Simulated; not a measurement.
# The perfect Pt wire along [100], 4 atoms a period

Aim: is the Pt wire along [100], 4 atoms a period a metal or a semiconductor?

Program: an electronic-structure code. Level of theory: DFT PBE, plane waves, PAW; relaxation of a wire's period; PAW set soft_1, in the first sound run; inputs show where later runs differ. Results are calculated unless marked as measured.

## (1) Set-up

The cell holds 4 atoms: 4 Pt. Its edges and angles: a = 8.785 Å, b = 8.785 Å, c = 3.970 Å, α = 90.0°, β = 90.0°, γ = 90.0°. Vacuum lies along a and b. The structure's axis is c.

## (2) Relaxation of atoms and period

Band widths follow the bond lengths, so the wire is relaxed first. The atoms and the third cell vector are free; the box across stays fixed as vacuum. A Fermi-Dirac smearing is set since the result may be a metal. The pressure printed is a third of the stress's trace over the whole box, vacuum included; only the stress along the axis is relaxed.

Input file input.yaml:

```yaml
crystal:
  lattice:
    - [8.785, 0.0, 0.0]
    - [0.0, 8.785, 0.0]
    - [0.0, 0.0, 3.97]
  atoms:
    - { symbol: Pt, position: [0.387023335, 0.387023335, 0.0] }
    - { symbol: Pt, position: [0.612976665, 0.612976665, 0.0] }
    - { symbol: Pt, position: [0.387023335, 0.612976665, 0.5] }
    - { symbol: Pt, position: [0.612976665, 0.387023335, 0.5] }
kpoints:
  mp_grid: { grid: [1, 1, 21] }
scf:
  occupations: { method: fermi_dirac, width: 0.05 }
hamiltonian:
  xc: pbe
  pseudopotentials: { kind: paw, paw: { folder: soft_1 } }
relax:
  cell: { fix: [a, b, alpha, beta, gamma] }
  max_steps: 45
  f_tol: 0.03
```

Command:

```console
> dft run input.yaml --threads 4 --pin off --max-ram 16384MiB --backend cpu --events-out ev --progress --plain --runs-dir out
```

Numbers of over 12 decimals in the logs are rounded to 6 here.

Output:

```text
Engine: dft, aarch64-unknown-linux-gnu
Pseudopotentials: kind: paw
Pseudopotential: Pt, paw, valence charge 18, recommended cutoff 420 eV (normal), soft_1/Pt.paw
Functional definition: PBE
  parameter kappa = 0.804
  parameter beta = 0.066725
  exchange = pbe_x(kappa = kappa, mu = beta*pi^2/3)
  correlation = pbe_c(beta = beta)
Crystal: 4 atoms, lattice volume = 306.390 Å³
Basis set: ecut = 420 eV, 6013 PW (Γ), exchange–correlation on 120×120×54 points (8 copies of the dense FFT grid, shifted against one another)
Bands: 44, of which v1, the nominal top of the filled ones, is band 36 counted from 1 (35 counted from 0)
Symmetry: 16 space group operations
Space group: P42/mcm (ITA 132), of the structure as read, at distance tolerance 6.7e-5 Å
k-points: 11 of 21
Non-local potential: Pt, projectors of the file, l = 0: 3, l = 1: 2, l = 2: 2, l = 3: 1
PAW form: soft (Blöchl's): semilocal exchange-correlation on the pseudo side does not see the compensation charge
PAW one-centre angular grid: Pt, 590 points (default); XC on 64 Gauss nodes
Initial density: superposition of atomic densities (neutral atoms: chi_scale 0, normalization atom)
Initial wavefunctions: pseudopotential atomic-orbital guess
Functional: x = pbe(κ = 0.804, μ = 0.219515), c = pbe(β = 0.066725)
SCF iter   1: F=—  HF=-50091.225538 eV  |F-HF|=—  |Δ(HF+E_count)|=         —  Δρ=2.53e-2  dr2=3.27e0  ethr=3.10e-3  ⟨swp⟩=6.5  Hψ=1864  notcnv=0  defer=2
preconditioner: auto → LDOS  [metal: Δε(μ)=0.008 eV  Ē_g=4.694 eV  σ=0.050 eV  W_gap=0.04  n_scr=50 (ndim 8)  ℏωp=13.4 eV  f_vac=0.613  D(μ)=13.73/eV (n_scr^D=118)  β→1.0]
SCF iter   2: F=—  HF=-50091.764828 eV  |F-HF|=—  |Δ(HF+E_count)|=   5.39e-1  Δρ=2.88e-2  dr2=5.88e0  ethr=3.10e-3  ⟨swp⟩=3.1  Hψ=1271  notcnv=0  defer=14
SCF iter   3: F=—  HF=-50090.350778 eV  |F-HF|=—  |Δ(HF+E_count)|=    1.41e0  Δρ=5.22e-3  dr2=1.15e-1  ethr=3.10e-3  ⟨swp⟩=2.3  Hψ=869  notcnv=0  defer=14
SCF iter   4: F=—  HF=-50090.327183 eV  |F-HF|=—  |Δ(HF+E_count)|=   2.36e-2  Δρ=2.40e-3  dr2=1.15e-2  ethr=1.59e-4  ⟨swp⟩=2.0  Hψ=846  notcnv=0  defer=14
SCF iter   5: F=—  HF=-50090.326154 eV  |F-HF|=—  |Δ(HF+E_count)|=   1.03e-3  Δρ=4.79e-4  dr2=7.83e-4  ethr=1.60e-5  ⟨swp⟩=2.2  Hψ=822  notcnv=0  defer=14
SCF iter   6: F=—  HF=-50090.326440 eV  |F-HF|=—  |Δ(HF+E_count)|=   2.86e-4  Δρ=1.66e-4  dr2=5.04e-5  ethr=1.09e-6  ⟨swp⟩=2.0  Hψ=737  notcnv=0  defer=14
SCF iter   7: F=—  HF=-50090.326524 eV  |F-HF|=—  |Δ(HF+E_count)|=   8.40e-5  Δρ=4.50e-5  dr2=6.47e-6  ethr=7.00e-8  ⟨swp⟩=2.0  Hψ=691  notcnv=0  defer=14
SCF iter   8: F=—  HF=-50090.326525 eV  |F-HF|=—  |Δ(HF+E_count)|=   6.46e-7  Δρ=1.31e-5  dr2=8.11e-7  ethr=8.99e-9  ⟨swp⟩=2.7  Hψ=694  notcnv=0  defer=14
SCF iter   9: F=-50090.326525 eV  HF=-50090.326525 eV  |F-HF|=8.29e-10  |Δ(HF+E_count)|=   2.14e-7  Δρ=2.09e-6  dr2=1.95e-8  ethr=1.39e-10  ⟨swp⟩=3.0  Hψ=1833  notcnv=0
SCF 1 converged in 9 iterations: F = -50090.326525 eV  dr2 = 1.95e-8
  greatest PAW one-centre occupation: 1.000 electrons in one spin orbital (limit 2), on the Pt atom at site 3 (counted from 0), in its partial waves of l = 0
relax step   1: F+E_penalty+E_count = -50090.32652472 eV  Δ(F+E_penalty+E_count) = +0.000e0 eV  max|allowed force component| = 1.511e0 eV/Å  Δτ_max = 0.0000 Å  P = -3.703 GPa  Ω = 306.390 Å³  fix = [a, b, alpha, beta, gamma]  reactions: a -3.216, b -3.216 GPa  (9 SCF iters, dr2 threshold 1.00e-7 eV, accepted)
Crystal: 4 atoms, lattice volume = 299.144 Å³
Basis set: ecut = 420 eV, 5869 PW (Γ), exchange–correlation on 120×120×54 points (8 copies of the dense FFT grid, shifted against one another)
Initial density: handed on by an earlier stage of this run
Initial wavefunctions: those handed on with the density
iter 1 solved again at ethr=9.23e-4 eV; its pass at ethr=3.10e-3 eV (dr2=6.65e-1 eV) is discarded
SCF iter   1: F=—  HF=-50090.648579 eV  |F-HF|=—  |Δ(HF+E_count)|=         —  Δρ=2.11e-2  dr2=6.67e-1  ethr=9.23e-4  ⟨swp⟩=1.6  Hψ=2530  notcnv=0
preconditioner: auto → LDOS  [metal: Δε(μ)=0.067 eV  Ē_g=5.432 eV  σ=0.050 eV  W_gap=0.32  n_scr=46 (ndim 8)  ℏωp=13.6 eV  f_vac=0.653  D(μ)=10.74/eV (n_scr^D=78)  β→1.0]
SCF iter   2: F=—  HF=-50090.535338 eV  |F-HF|=—  |Δ(HF+E_count)|=   1.13e-1  Δρ=6.86e-3  dr2=1.28e-1  ethr=9.23e-4  ⟨swp⟩=2.2  Hψ=782  notcnv=0
SCF iter   3: F=—  HF=-50090.528165 eV  |F-HF|=—  |Δ(HF+E_count)|=   7.17e-3  Δρ=4.25e-3  dr2=6.25e-2  ethr=1.77e-4  ⟨swp⟩=3.4  Hψ=921  notcnv=0  defer=3
SCF iter   4: F=—  HF=-50090.517768 eV  |F-HF|=—  |Δ(HF+E_count)|=   1.04e-2  Δρ=1.80e-3  dr2=1.16e-2  ethr=8.68e-5  ⟨swp⟩=2.2  Hψ=849  notcnv=0  defer=14
SCF iter   5: F=—  HF=-50090.515923 eV  |F-HF|=—  |Δ(HF+E_count)|=   1.84e-3  Δρ=5.01e-4  dr2=1.48e-3  ethr=1.61e-5  ⟨swp⟩=2.6  Hψ=690  notcnv=0  defer=14
SCF iter   6: F=—  HF=-50090.515898 eV  |F-HF|=—  |Δ(HF+E_count)|=   2.54e-5  Δρ=1.28e-4  dr2=7.65e-5  ethr=2.05e-6  ⟨swp⟩=2.2  Hψ=667  notcnv=0  defer=14
SCF iter   7: F=—  HF=-50090.515909 eV  |F-HF|=—  |Δ(HF+E_count)|=   1.10e-5  Δρ=3.20e-5  dr2=4.28e-6  ethr=1.06e-7  ⟨swp⟩=2.0  Hψ=701  notcnv=0  defer=14
SCF iter   8: F=—  HF=-50090.515911 eV  |F-HF|=—  |Δ(HF+E_count)|=   1.88e-6  Δρ=1.21e-5  dr2=4.65e-7  ethr=5.94e-9  ⟨swp⟩=2.0  Hψ=708  notcnv=0  defer=14
SCF iter   9: F=-50090.515911 eV  HF=-50090.515911 eV  |F-HF|=1.27e-8  |Δ(HF+E_count)|=   7.48e-8  Δρ=2.92e-6  dr2=2.66e-8  ethr=5.56e-10  ⟨swp⟩=4.2  Hψ=1571  notcnv=0
SCF 2 converged in 9 iterations: F = -50090.515911 eV  dr2 = 2.66e-8
relax step   2: F+E_penalty+E_count = -50090.51591068 eV  Δ(F+E_penalty+E_count) = -1.894e-1 eV  max|allowed force component| = 2.102e0 eV/Å  Δτ_max = 0.1993 Å  P = +4.111 GPa  Ω = 299.144 Å³  energy of the carried Pulay correction = +6.022e-4 eV  fix = [a, b, alpha, beta, gamma]  reactions: a +3.811, b +3.811 GPa  (9 SCF iters, dr2 threshold 4.00e-7 eV, accepted)
Crystal: 4 atoms, lattice volume = 299.806 Å³
iter 1 solved again at ethr=5.64e-4 eV; its pass at ethr=3.10e-3 eV (dr2=4.06e-1 eV) is discarded
SCF iter   1: F=—  HF=-50091.003934 eV  |F-HF|=—  |Δ(HF+E_count)|=         —  Δρ=1.66e-2  dr2=4.05e-1  ethr=5.64e-4  ⟨swp⟩=1.5  Hψ=1914  notcnv=0
preconditioner: auto → LDOS  [metal: Δε(μ)=0.028 eV  Ē_g=5.027 eV  σ=0.050 eV  W_gap=0.14  n_scr=46 (ndim 8)  ℏωp=13.6 eV  f_vac=0.627  D(μ)=12.36/eV (n_scr^D=102)  β→1.0]
SCF iter   2: F=—  HF=-50091.017700 eV  |F-HF|=—  |Δ(HF+E_count)|=   1.38e-2  Δρ=1.39e-2  dr2=3.74e-1  ethr=5.62e-4  ⟨swp⟩=2.5  Hψ=874  notcnv=0
SCF iter   3: F=—  HF=-50090.927336 eV  |F-HF|=—  |Δ(HF+E_count)|=   9.04e-2  Δρ=2.73e-3  dr2=1.64e-2  ethr=5.19e-4  ⟨swp⟩=2.2  Hψ=822  notcnv=0  defer=10
SCF iter   4: F=—  HF=-50090.924139 eV  |F-HF|=—  |Δ(HF+E_count)|=   3.20e-3  Δρ=5.60e-4  dr2=2.34e-3  ethr=2.28e-5  ⟨swp⟩=2.0  Hψ=852  notcnv=0  defer=14
SCF iter   5: F=—  HF=-50090.923754 eV  |F-HF|=—  |Δ(HF+E_count)|=   3.85e-4  Δρ=1.74e-4  dr2=1.96e-4  ethr=3.25e-6  ⟨swp⟩=2.0  Hψ=692  notcnv=0  defer=14
SCF iter   6: F=—  HF=-50090.923844 eV  |F-HF|=—  |Δ(HF+E_count)|=   8.95e-5  Δρ=9.09e-5  dr2=3.55e-5  ethr=2.72e-7  ⟨swp⟩=2.0  Hψ=688  notcnv=0  defer=14
SCF iter   7: F=—  HF=-50090.923839 eV  |F-HF|=—  |Δ(HF+E_count)|=   5.08e-6  Δρ=2.33e-5  dr2=1.97e-6  ethr=4.93e-8  ⟨swp⟩=2.3  Hψ=741  notcnv=0  defer=14
SCF iter   8: F=-50090.923839 eV  HF=-50090.923839 eV  |F-HF|=3.67e-8  |Δ(HF+E_count)|=   2.31e-7  Δρ=5.98e-6  dr2=1.10e-7  ethr=5.56e-10  ⟨swp⟩=5.0  Hψ=1683  notcnv=0
SCF 3 converged in 8 iterations: F = -50090.923839 eV  dr2 = 1.10e-7
relax step   3: F+E_penalty+E_count = -50090.92383888 eV  Δ(F+E_penalty+E_count) = -4.079e-1 eV  max|allowed force component| = 5.687e-1 eV/Å  Δτ_max = 0.1245 Å  P = -1.367 GPa  Ω = 299.806 Å³  energy of the carried Pulay correction = +5.466e-4 eV  fix = [a, b, alpha, beta, gamma]  reactions: a -1.208, b -1.208 GPa  (8 SCF iters, dr2 threshold 4.00e-7 eV, accepted)
Crystal: 4 atoms, lattice volume = 295.439 Å³
Basis set: ecut = 420 eV, 5781 PW (Γ), exchange–correlation on 120×120×54 points (8 copies of the dense FFT grid, shifted against one another)
iter 1 solved again at ethr=1.58e-5 eV; its pass at ethr=3.10e-3 eV (dr2=1.14e-2 eV) is discarded
SCF iter   1: F=—  HF=-50090.988377 eV  |F-HF|=—  |Δ(HF+E_count)|=         —  Δρ=1.80e-3  dr2=8.37e-3  ethr=1.58e-5  ⟨swp⟩=2.0  Hψ=2245  notcnv=0
preconditioner: auto → LDOS  [metal: Δε(μ)=0.011 eV  Ē_g=5.061 eV  σ=0.050 eV  W_gap=0.05  n_scr=46 (ndim 8)  ℏωp=13.7 eV  f_vac=0.632  D(μ)=14.34/eV (n_scr^D=130)  β→1.0]
SCF iter   2: F=—  HF=-50090.987169 eV  |F-HF|=—  |Δ(HF+E_count)|=   1.21e-3  Δρ=7.28e-4  dr2=1.30e-3  ethr=1.16e-5  ⟨swp⟩=2.0  Hψ=788  notcnv=0
SCF iter   3: F=—  HF=-50090.987076 eV  |F-HF|=—  |Δ(HF+E_count)|=   9.25e-5  Δρ=3.30e-4  dr2=4.15e-4  ethr=1.81e-6  ⟨swp⟩=2.0  Hψ=920  notcnv=0
SCF iter   4: F=—  HF=-50090.986989 eV  |F-HF|=—  |Δ(HF+E_count)|=   8.77e-5  Δρ=1.31e-4  dr2=1.26e-4  ethr=5.77e-7  ⟨swp⟩=2.0  Hψ=708  notcnv=0
SCF iter   5: F=—  HF=-50090.987025 eV  |F-HF|=—  |Δ(HF+E_count)|=   3.64e-5  Δρ=4.60e-5  dr2=7.81e-6  ethr=1.75e-7  ⟨swp⟩=2.5  Hψ=698  notcnv=0
SCF iter   6: F=—  HF=-50090.987024 eV  |F-HF|=—  |Δ(HF+E_count)|=   5.06e-7  Δρ=2.35e-5  dr2=1.45e-6  ethr=1.08e-8  ⟨swp⟩=2.0  Hψ=662  notcnv=0
SCF iter   7: F=-50090.987024 eV  HF=-50090.987024 eV  |F-HF|=9.42e-9  |Δ(HF+E_count)|=   2.90e-7  Δρ=4.08e-6  dr2=3.51e-8  ethr=5.56e-10  ⟨swp⟩=4.7  Hψ=1605  notcnv=0
SCF 4 converged in 7 iterations: F = -50090.987024 eV  dr2 = 3.51e-8
relax step   4: F+E_penalty+E_count = -50090.98702416 eV  Δ(F+E_penalty+E_count) = -6.319e-2 eV  max|allowed force component| = 9.250e-2 eV/Å  Δτ_max = 0.0187 Å  P = -0.251 GPa  Ω = 295.439 Å³  energy of the carried Pulay correction = +9.158e-4 eV  fix = [a, b, alpha, beta, gamma]  reactions: a -0.247, b -0.247 GPa  (7 SCF iters, dr2 threshold 4.00e-7 eV, accepted)
Crystal: 4 atoms, lattice volume = 294.537 Å³
Basis set: ecut = 420 eV, 5757 PW (Γ), exchange–correlation on 120×120×54 points (8 copies of the dense FFT grid, shifted against one another)
iter 1 solved again at ethr=5.61e-7 eV; its pass at ethr=3.10e-3 eV (dr2=4.04e-4 eV) is discarded
SCF iter   1: F=—  HF=-50090.988483 eV  |F-HF|=—  |Δ(HF+E_count)|=         —  Δρ=3.90e-4  dr2=4.17e-4  ethr=5.61e-7  ⟨swp⟩=3.0  Hψ=2156  notcnv=0
preconditioner: auto → LDOS  [metal: Δε(μ)=0.011 eV  Ē_g=5.111 eV  σ=0.050 eV  W_gap=0.05  n_scr=46 (ndim 8)  ℏωp=13.7 eV  f_vac=0.632  D(μ)=14.09/eV (n_scr^D=122)  β→1.0]
SCF iter   2: F=—  HF=-50090.988426 eV  |F-HF|=—  |Δ(HF+E_count)|=   5.73e-5  Δρ=1.58e-4  dr2=5.65e-5  ethr=5.61e-7  ⟨swp⟩=2.0  Hψ=701  notcnv=0
SCF iter   3: F=—  HF=-50090.988471 eV  |F-HF|=—  |Δ(HF+E_count)|=   4.51e-5  Δρ=6.65e-5  dr2=1.73e-5  ethr=7.85e-8  ⟨swp⟩=2.0  Hψ=845  notcnv=0
SCF iter   4: F=—  HF=-50090.988467 eV  |F-HF|=—  |Δ(HF+E_count)|=   3.60e-6  Δρ=2.59e-5  dr2=4.93e-6  ethr=2.40e-8  ⟨swp⟩=2.0  Hψ=688  notcnv=0
SCF iter   5: F=—  HF=-50090.988467 eV  |F-HF|=—  |Δ(HF+E_count)|=   7.83e-7  Δρ=1.08e-5  dr2=4.17e-7  ethr=6.84e-9  ⟨swp⟩=2.0  Hψ=707  notcnv=0
SCF iter   6: F=-50090.988466 eV  HF=-50090.988466 eV  |F-HF|=4.25e-8  |Δ(HF+E_count)|=   5.79e-8  Δρ=4.57e-6  dr2=6.44e-8  ethr=5.56e-10  ⟨swp⟩=4.4  Hψ=1573  notcnv=0
SCF 5 converged in 6 iterations: F = -50090.988466 eV  dr2 = 6.44e-8
relax step   5: F+E_penalty+E_count = -50090.98846640 eV  Δ(F+E_penalty+E_count) = -1.442e-3 eV  max|allowed force component| = 1.716e-2 eV/Å  Δτ_max = 0.0039 Å  P = +0.007 GPa  Ω = 294.537 Å³  energy of the carried Pulay correction = +9.927e-4 eV  fix = [a, b, alpha, beta, gamma]  reactions: a -0.025, b -0.025 GPa  (6 SCF iters, dr2 threshold 4.00e-7 eV, accepted)
Crystal: 4 atoms, lattice volume = 294.859 Å³
iter 1 solved again at ethr=6.31e-8 eV; its pass at ethr=3.10e-3 eV (dr2=4.54e-5 eV) is discarded
SCF iter   1: F=—  HF=-50090.988465 eV  |F-HF|=—  |Δ(HF+E_count)|=         —  Δρ=1.18e-4  dr2=2.72e-5  ethr=6.31e-8  ⟨swp⟩=3.0  Hψ=2254  notcnv=0
preconditioner: auto → LDOS  [metal: Δε(μ)=0.011 eV  Ē_g=5.110 eV  σ=0.050 eV  W_gap=0.05  n_scr=46 (ndim 8)  ℏωp=13.7 eV  f_vac=0.632  D(μ)=13.90/eV (n_scr^D=122)  β→1.0]
SCF iter   2: F=—  HF=-50090.988488 eV  |F-HF|=—  |Δ(HF+E_count)|=   2.28e-5  Δρ=1.14e-4  dr2=2.45e-5  ethr=3.77e-8  ⟨swp⟩=2.5  Hψ=841  notcnv=0
SCF iter   3: F=—  HF=-50090.988481 eV  |F-HF|=—  |Δ(HF+E_count)|=   7.59e-6  Δρ=1.82e-5  dr2=1.44e-6  ethr=3.40e-8  ⟨swp⟩=2.7  Hψ=798  notcnv=0
SCF iter   4: F=—  HF=-50090.988529 eV  |F-HF|=—  |Δ(HF+E_count)|=   4.84e-5  Δρ=5.24e-6  dr2=1.34e-7  ethr=2.00e-9  ⟨swp⟩=2.0  Hψ=696  notcnv=0
SCF iter   5: F=—  HF=-50090.988529 eV  |F-HF|=—  |Δ(HF+E_count)|=   4.27e-8  Δρ=1.80e-6  dr2=2.79e-8  ethr=1.87e-10  ⟨swp⟩=2.3  Hψ=716  notcnv=0
SCF iter   6: F=-50090.988529 eV  HF=-50090.988529 eV  |F-HF|=7.28e-11  |Δ(HF+E_count)|=   3.47e-9  Δρ=3.20e-7  dr2=7.48e-10  ethr=1.74e-11  ⟨swp⟩=4.8  Hψ=1655  notcnv=0
SCF 6 converged in 6 iterations: F = -50090.988529 eV  dr2 = 7.48e-10
relax step   6: F+E_penalty+E_count = -50090.98852897 eV  Δ(F+E_penalty+E_count) = -6.257e-5 eV  max|allowed force component| = 2.215e-3 eV/Å  Δτ_max = 0.0001 Å  P = -0.038 GPa  Ω = 294.859 Å³  energy of the carried Pulay correction = +9.652e-4 eV  fix = [a, b, alpha, beta, gamma]  reactions: a -0.064, b -0.064 GPa  (6 SCF iters, dr2 threshold 1.25e-8 eV, accepted)
Initial wavefunctions: pseudopotential atomic-orbital guess (no wavefunctions were taken with the density)
iter 1 solved again at ethr=8.26e-7 eV; its pass at ethr=3.10e-3 eV (dr2=5.95e-4 eV) is discarded
SCF iter   1: F=—  HF=-50090.987359 eV  |F-HF|=—  |Δ(HF+E_count)|=         —  Δρ=7.03e-5  dr2=2.42e-6  ethr=8.26e-7  ⟨swp⟩=3.0  Hψ=3198  notcnv=0
preconditioner: auto → LDOS  [metal: Δε(μ)=0.011 eV  Ē_g=5.109 eV  σ=0.050 eV  W_gap=0.05  n_scr=46 (ndim 8)  ℏωp=13.7 eV  f_vac=0.632  D(μ)=13.94/eV (n_scr^D=122)  β→1.0]
SCF iter   2: F=—  HF=-50090.987085 eV  |F-HF|=—  |Δ(HF+E_count)|=   2.74e-4  Δρ=1.92e-5  dr2=6.05e-7  ethr=3.37e-9  ⟨swp⟩=2.3  Hψ=902  notcnv=0
SCF iter   3: F=—  HF=-50090.987085 eV  |F-HF|=—  |Δ(HF+E_count)|=   1.65e-7  Δρ=8.55e-6  dr2=1.80e-7  ethr=8.41e-10  ⟨swp⟩=2.0  Hψ=829  notcnv=0
SCF iter   4: F=—  HF=-50090.987085 eV  |F-HF|=—  |Δ(HF+E_count)|=   3.55e-8  Δρ=1.89e-6  dr2=1.49e-8  ethr=2.49e-10  ⟨swp⟩=2.0  Hψ=708  notcnv=0
SCF iter   5: F=—  HF=-50090.987085 eV  |F-HF|=—  |Δ(HF+E_count)|=   2.61e-9  Δρ=5.06e-7  dr2=6.72e-10  ethr=2.06e-11  ⟨swp⟩=2.0  Hψ=700  notcnv=0
SCF iter   6: F=—  HF=-50090.987085 eV  |F-HF|=—  |Δ(HF+E_count)|=  2.62e-10  Δρ=1.27e-7  dr2=8.65e-11  ethr=1.00e-12  ⟨swp⟩=2.0  Hψ=710  notcnv=0
SCF iter   7: F=-50090.987085 eV  HF=-50090.987085 eV  |F-HF|=7.28e-12  |Δ(HF+E_count)|=  7.28e-12  Δρ=3.36e-8  dr2=1.02e-11  ethr=1.00e-12  ⟨swp⟩=4.6  Hψ=1609  notcnv=0
SCF 7 converged in 7 iterations: F = -50090.987085 eV  dr2 = 1.02e-11
relax step   7: F+E_penalty+E_count = -50090.98708452 eV  Δ(F+E_penalty+E_count) = +1.444e-3 eV  max|allowed force component| = 1.728e-3 eV/Å  Δτ_max = 0.0000 Å  P = -0.031 GPa  Ω = 294.859 Å³  fix = [a, b, alpha, beta, gamma]  reactions: a -0.058, b -0.058 GPa  stress off target by 2.22e-2 GPa on what of the cell is left free  SCF on the basis re-selected at this cell (its energy is not comparable with the rows above)  (7 SCF iters)
basis re-selected at this cell: Δ(F+E_penalty+E_count) = +1.444e-3 eV, ΔP = +0.007 GPa vs the last step (what re-selecting the basis moved, of the pressure what is left beyond the Pulay correction that the steps carried, after the strain that the cell walked since its last selection, with what the two solves' SCF thresholds leave and, on support functions, any second-order correction that the steps lacked; it is no m [...]
SCF converged after 7 iterations
Free energy (F): -50090.987085 eV
Harris-Foulkes:  -50090.987085 eV  (|F-HF|=7.28e-12)
Internal energy: -50090.872354 eV  (E = F + TS)
E sigma→0 (E₀):  -50090.929719 eV
Entropy (-TS):   -0.114731 eV (-28.683 meV/atom)
Fermi energy:    0.920505 eV
--- Per-component energies (eV) ---
  E_band       = -2043.797807
  E_kinetic    = 2392.484471
  E_local      = -25669.921296  (includes V_loc(G=0)·N_el)
  E_nonlocal   = 820.634150
  E_hartree    = 11380.152744
  E_xc         = -920.917519
  E_vxc        = -1073.241811  (∫ρ·V_xc dr)
  E_paw        = -37938.122358  (= ΣΔE_a)
  E_vpaw       = -1274.062641  (= ΣTr[D̂ρ^β])
  E_aug_tail   = 0.004441  (compensation charges beyond the density's cutoff)
  E_ewald      = -155.186985
  E_smearing   = -0.114731  (= −TS)
  E_closure    = 0.000000  (closes the sum)
  Σ components = -50090.987085   (vs F -50090.987085, Δ=0.00e0)
--- Forces (eV/Å), atoms counted from 1 ---
  atom   1  Pt     0.00172834     0.00172834     0.00000000
  atom   2  Pt    -0.00172834    -0.00172834     0.00000000
  atom   3  Pt     0.00172834    -0.00172834     0.00000000
  atom   4  Pt    -0.00172834     0.00172834     0.00000000
  max |Σ_I F_I| component: 4.34e-19 eV/Å
--- Stress (GPa, compression-positive) ---
       -0.058096       0.000000       0.000000
        0.000000      -0.058096       0.000000
        0.000000       0.000000       0.022197
  P = ⅓ Tr σ = -0.0313 GPa (-0.313 kbar)
--- Relaxed structure (6 steps of the walk, 6 accepted, 1 SCFs on fresh bases) ---
  F+E_penalty+E_count = -50090.98708452 eV   max|allowed force component| = 1.728e-3 eV/Å   (the final SCF, on the basis selected at the relaxed cell)
  cell:  # Å, volume = 294.8594 Å³
    - [8.785, 0.0, 0.0]
    - [0.0, 8.785, 0.0]
    - [0.0, 0.0, 3.820598]
  atoms:
    - { symbol: Pt, position: [0.394854, 0.394854, 0.0] }
    - { symbol: Pt, position: [0.605146, 0.605146, 0.0] }
    - { symbol: Pt, position: [0.394854, 0.605146, 0.5] }
    - { symbol: Pt, position: [0.605146, 0.394854, 0.5] }
```

It took 11 s on 4 threads of Arm Neoverse V2, shared host; peak memory 0.64 GiB; 41 s of CPU time.

(Part 1 of 2 ends here.)

[Logs are printed without paths, hosts, clocks, repeated set-up lines and the standing remarks that a program may print on its own settings, such as how far it seeks lower states.]

[Hosts, paths, dates, database ids (printed as entryN), source tags and the programs' standing remarks are cut or masked in the printed files.]
